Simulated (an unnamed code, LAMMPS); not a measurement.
## Finding the fault: glassy 69SiO2-19Al2O3-6SrO-6Li2O (mol %) (106 atoms)

Program: the unnamed code. The cell: 22 Si, 12 Al, 2 Sr, 4 Li and 66 O.

input.yaml reads:

```yaml
crystal:
  lattice:
    - [11.6585, 0.0, 0.0]
    - [0.0, 11.6585, 0.0]
    - [0.0, 0.0, 11.6585]
  atoms:
    - { symbol: Si, position: [0.39825, 0.99986, 0.28599], spin: 2.0 }
    - { symbol: Si, position: [0.12796, 0.02821, 0.7849] }
    - { symbol: Si, position: [0.38412, 0.36203, 0.55335] }
    - { symbol: Si, position: [0.44328, 0.78899, 0.43654] }
    - { symbol: Si, position: [0.57804, 0.45737, 0.2899] }
    - { symbol: Si, position: [0.07953, 0.94575, 0.52133] }
    - { symbol: Si, position: [0.73481, 0.09594, 0.51929] }
    - { symbol: Si, position: [0.32203, 0.31717, 0.98943] }
    - { symbol: Si, position: [0.11976, 0.75721, 0.81497] }
    - { symbol: Si, position: [0.88888, 0.67623, 0.33102] }
    - { symbol: Si, position: [0.86821, 0.45687, 0.90338] }
    - { symbol: Si, position: [0.90547, 0.91855, 0.21152] }
    - { symbol: Si, position: [0.98916, 0.29954, 0.17714] }
    - { symbol: Si, position: [0.36505, 0.47988, 0.78597] }
    - { symbol: Si, position: [0.94742, 0.11799, 0.36974] }
    - { symbol: Si, position: [0.1741, 0.96123, 0.14935] }
    - { symbol: Si, position: [0.73484, 0.85567, 0.99694] }
    - { symbol: Si, position: [0.86188, 0.70051, 0.80979] }
    [... 82 atom lines left out ...]
    - { symbol: O, position: [0.21995, 0.59822, 0.11114] }
    - { symbol: O, position: [0.05328, 0.41768, 0.48422] }
    - { symbol: O, position: [0.66937, 0.4634, 0.1865] }
    - { symbol: O, position: [0.20448, 0.71843, 0.92192] }
    - { symbol: O, position: [0.07109, 0.30906, 0.70651] }
    - { symbol: O, position: [0.00531, 0.62586, 0.37789] }
kpoints:
  mp_grid: { grid: [1, 1, 1] }
hamiltonian:
  xc: pbe
scf:
  occupations: { method: fixed }
  max_iter: 80
output:
  forces: true
```

Command:

```
> dft run input.yaml --threads 8 --pin off --max-ram 15872MiB --backend cpu --events-out ev --progress --plain --runs-dir out
```

Output:

```text
Error: inconsistent input (magnetization.spin_polarized): false but per-atom `spin:`, `per_species`, `initial_magnetization`, `magnetic_field`, or `spin_locking` is set
```

Elapsed: 0.03 s, on 8 threads of Arm Neoverse V1, shared host; peak memory 0.031 GiB.

**Question.** What is wrong with this input, and how is it mended?

A moment without spin polarisation: crystal.atoms[0].spin = 2.0.

The fix is to switch spin polarisation on, or take the moment out.

The program refused it before any cycle.

[Logs are printed without paths, hosts, clocks, repeated set-up lines and the standing remarks that a program may print on its own settings, such as how far it seeks lower states.]

[Hosts, paths, dates, database ids (printed as entryN), source tags and the programs' standing remarks are cut or masked in the printed files.]
